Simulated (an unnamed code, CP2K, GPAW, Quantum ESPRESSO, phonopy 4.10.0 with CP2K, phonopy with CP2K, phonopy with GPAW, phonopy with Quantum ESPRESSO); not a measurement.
# CdAgBr3 (Pm-3m): zone-centre modes from displaced atoms, part 3 of 3

Aim: the zone-centre modes of CdAgBr3 (Pm-3m) from the forces on displaced atoms, in more than one program.

Quantum ESPRESSO 7.5; DFT LDA, scalar-relativistic, plane waves, PseudoDojo norm-conserving pseudopotentials (first level; the others are named where they enter).

So far, highest optical zone-centre mode (no LO-TO term) (cm⁻¹): step 5 (force constants by phonopy, Quantum ESPRESSO LDA (own cell)) 213; step 8 (from forces to phonons, GPAW LDA (own cell)) 213; step 11 (from forces to phonons, GPAW LDA dzp) 218.

The structure was built from a prototype and need not be the compound's stable phase.

**14. From forces to phonons, CP2K GFN1-xTB**

Level of this step: GFN1-xTB tight binding, periodic (phonopy 4.10.0 with CP2K).

The input, phonons.py:

```python
import numpy as np
import phonopy

ph = phonopy.load('phonopy_disp.yaml', produce_fc=False, is_nac=False)
f = np.load('forces.npy')
ph.forces = f - f.mean(axis=1, keepdims=True)
ph.produce_force_constants()
ph.symmetrize_force_constants()
ph.run_qpoints([[0, 0, 0]])
print('THz', np.round(ph.qpoints.frequencies[0], 3))
ph.set_irreps([0, 0, 0], degeneracy_tolerance=0.05)
ph.show_irreps()
```

Launch:

```console
python phonons.py
```

What it wrote:

```text
THz [-3.15  -3.15  -3.15  -2.226 -2.226 -2.226 -0.    -0.    -0.     1.921
  1.921  1.921  5.835  5.835  5.835]

-------------------------------
  Irreducible representations
-------------------------------
q-point: [0. 0. 0.]
Point group: m-3m
Point group at q-point: m-3m

Original rotation matrices:

     1         2         3         4         5         6
 --------  --------  --------  --------  --------  --------
  1  0  0  -1  0  0   0 -1  0   0  1  0  -1  0  0   1  0  0
  0  1  0   0 -1  0   1  0  0  -1  0  0   0 -1  0   0  1  0
  0  0  1   0  0 -1   0  0  1   0  0 -1   0  0  1   0  0 -1

     7         8         9        10        11        12
 --------  --------  --------  --------  --------  --------
[...]
13        14        15        16        17        18
 --------  --------  --------  --------  --------  --------
[...]
37        38        39        40        41        42
[...]
43        44        45        46        47        48
[...]
Transformation matrix:

 1.000  0.000  0.000
 0.000  1.000  0.000
[...]
C2        sgd       C3        S6        C4        S4
[...]
C3        S6        C2        sgd       C3        S6
[...]
C4        S4        C3        S6        C4        S4
[...]
C3        S6        C2        sgd       C3        S6
 --------  --------  --------  --------  --------  --------
[...]
C2        sgd       C3        S6        C4        S4
 --------  --------  --------  --------  --------  --------
[...]
0  0 -1   0  0  1   0  0 -1   0  0  1   0  0 -1   0  0  1
  0 -1  0   0  1  0  -1  0  0   1  0  0   0  1  0   0 -1  0

Character table:

  1 (  -3.150): T1u
    ( 3,   0.0) ( 3, 180.0) ( 1,   0.0) ( 1, 180.0) ( 1, 180.0) ( 1,   0.0)
    ( 1,   0.0) ( 1, 180.0) ( 1, 180.0) ( 1,   0.0) ( 1, 180.0) ( 1,   0.0)
    ( 1, 180.0) ( 1,   0.0) ( 1, 180.0) ( 1,   0.0) ( 0,   0.0) ( 0,   0.0)
[...]
4 (  -2.226): T2u
[...]
7 (  -0.000): T1u
[...]
10 (   1.921): T1u
[...]
13 (   5.835): T1u
[...]
( 0,   0.0) ( 0,   0.0) ( 1, 180.0) ( 1,   0.0) ( 0,   0.0) ( 0,   0.0)
    ( 1, 180.0) ( 1,   0.0) ( 0,   0.0) ( 0,   0.0) ( 1,   0.0) ( 1, 180.0)
```

Worked out from the results:

| Item | Value |
| --- | --- |
| highest optical zone-centre mode (no LO-TO term) | 194.6 cm⁻¹ |
| lowest optical zone-centre mode | -105.1 cm⁻¹ |

No LO-TO term; unit eigenvectors of the mass-weighted matrix. The modes at Γ (shares of kinetic energy by element, %) (negative means imaginary):

```csv
mode,frequency (cm⁻¹),symmetry,Ag %,Cd %,Br %
1,-105.1,T1u,62,0,38
2,-105.1,T1u,62,0,38
3,-105.1,T1u,62,0,38
4,-74.2,T2u,0,0,100
5,-74.2,T2u,0,0,100
6,-74.2,T2u,0,0,100
7,0.0,T1u,23,24,52
8,0.0,T1u,23,24,52
9,0.0,T1u,23,24,52
10,64.1,T1u,14,52,33
11,64.1,T1u,14,52,33
12,64.1,T1u,14,53,33
13,194.6,T1u,0,23,77
14,194.6,T1u,0,23,77
15,194.6,T1u,0,23,77
```

Displacements in mode 2 (-105.1 cm⁻¹), the largest set to 1:
```
Ag1  0.00  1.00  0.60
Cd2  0.00  0.04  0.02
Br3  0.00 -0.63 -0.08
Br4  0.00 -0.14 -0.38
Br5  0.00 -0.63 -0.38
```

Displacements in mode 14 (194.6 cm⁻¹), the largest set to 1:
```
Ag1  0.00 -0.02 -0.02
Cd2  0.00 -0.37 -0.47
Br3  0.00 -0.12  1.00
Br4  0.00  0.78 -0.15
Br5  0.00 -0.12 -0.15
```

The highest optical mode goes from 213 cm⁻¹ in the first level to 195 cm⁻¹ in the same cell, which was relaxed with LDA and not with GFN1-xTB.

**15. The two compared: Quantum ESPRESSO LDA PseudoDojo 94 (own cell) and CP2K GFN1-xTB**

Numbers from this step:

| Property | Result |
| --- | --- |
| root-mean-square difference | 22.73 cm⁻¹ |
| largest difference | 36.9 cm⁻¹ |

Optical modes, paired by symmetry label. Frequencies side by side, by row:

```csv
q (reciprocal lattice),mode,Quantum ESPRESSO LDA PseudoDojo 94 (own cell) (cm⁻¹),CP2K GFN1-xTB (cm⁻¹)
0 0 0,1,-85.61,-105.1
0 0 0,2,-85.61,-105.1
0 0 0,3,-85.61,-105.1
0 0 0,4,-74.44,-74.24
0 0 0,5,-74.44,-74.24
0 0 0,6,-74.44,-74.24
0 0 0,10,27.19,64.09
0 0 0,11,27.19,64.09
0 0 0,12,27.19,64.09
0 0 0,13,212.7,194.6
0 0 0,14,212.7,194.6
0 0 0,15,212.7,194.6
```

The largest difference on the solved modes is 36.9 cm⁻¹, 17 % of the first level's highest frequency, on a mode that goes from 27 to 64 cm⁻¹.

**16. The ladder**

Results are set side by side.

Optical modes at the zone centre, no LO-TO term. Levels:

| level | volume (Å³/atom) | highest (cm⁻¹) | median (cm⁻¹) | lowest optical (cm⁻¹) | imaginary modes |
| --- | --- | --- | --- | --- | --- |
| Quantum ESPRESSO LDA PseudoDojo 94 (own cell) | 28.92 | 212.7 | -23.6 | -85.6 | 6 |
| GPAW LDA 500 (own cell) | 28.92 | 213.4 | -23.3 | -85.3 | 6 |
| GPAW LDA dzp | 28.92 | 217.9 | -66 | -93.2 | 9 |
| CP2K GFN1-xTB | 28.92 | 194.6 | -5.1 | -105.1 | 6 |

The highest mode spans 194.6 to 217.9 cm⁻¹ over the rows.

**17. Summary of results**

| Quantity | Value |
| --- | --- |
| space group after relaxation | Pm-3m |
| highest and lowest optical mode, Quantum ESPRESSO LDA PseudoDojo 94 (own cell) | 213 and -86 cm⁻¹ |
| highest and lowest optical mode, GPAW LDA 500 (own cell) | 213 and -85 cm⁻¹ |
| highest and lowest optical mode, GPAW LDA dzp | 218 and -93 cm⁻¹ |
| highest and lowest optical mode, CP2K GFN1-xTB | 195 and -105 cm⁻¹ |
| highest optical zone-centre mode (no LO-TO term) (first level) | 212.7 cm⁻¹ |

In words: With Quantum ESPRESSO LDA the optical modes of CdAgBr3 at the zone centre run from 86i to 213 cm⁻¹, so the structure is a saddle point at this level. Without the LO-TO term the highest polar mode is the transverse one. In the first level's cell, CP2K GFN1-xTB misses Quantum ESPRESSO LDA PseudoDojo 94 by 11 %, and GPAW LDA dzp, the farthest, misses it by 19 % of its highest frequency (root mean square). Each in its own relaxed cell, GPAW LDA 500 misses Quantum ESPRESSO LDA PseudoDojo 94 by 0.25 % of its highest frequency (root mean square). Of the further levels GPAW LDA 500 (own cell) and CP2K GFN1-xTB stand closest, 11 % apart by the same measure. Imaginary modes count as negative numbers here; near zero a small change of the force constants moves a frequency far, so these shares overstate differences in soft modes and another measure could rank the levels otherwise. Where modes are paired by rank, a crossing of modes can hide larger changes than these shares show. Every level has imaginary modes at the zone centre, so this structure is a saddle point. No LO-TO term was added to the displaced-cell results, so polar modes near Γ lack their splitting. Fitted and semiempirical models are trusted only near the systems that they were fitted to. These are harmonic frequencies at zero temperature: anharmonic shifts and linewidths and thermal expansion are left out. The unnamed code's run uses PAW files made for PBE under another functional. The structure is a hypothetical one, built on a prototype.

Measured cost of this study's runs, whether or not they are used above (CdAgBr3, 5 atoms), on shared hosts:

| program | run | level | k-mesh | cutoff | basis | supercell | hardware | wall time |
| --- | --- | --- | --- | --- | --- | --- | --- | --- |
| unnamed code | SCF | LDA | 4×4×4 | 420 eV | – | – | 4 threads of Arm Neoverse V1 | 1.4 s |

[Host names and launcher messages were left out of these logs when they were recorded.]

[Logs are printed without paths, hosts, clocks, repeated set-up lines and the standing remarks that a program may print on its own settings, such as how far it seeks lower states.]

[Hosts, paths, dates, database ids (printed as entryN), source tags and the programs' standing remarks are cut or masked in the printed files.]
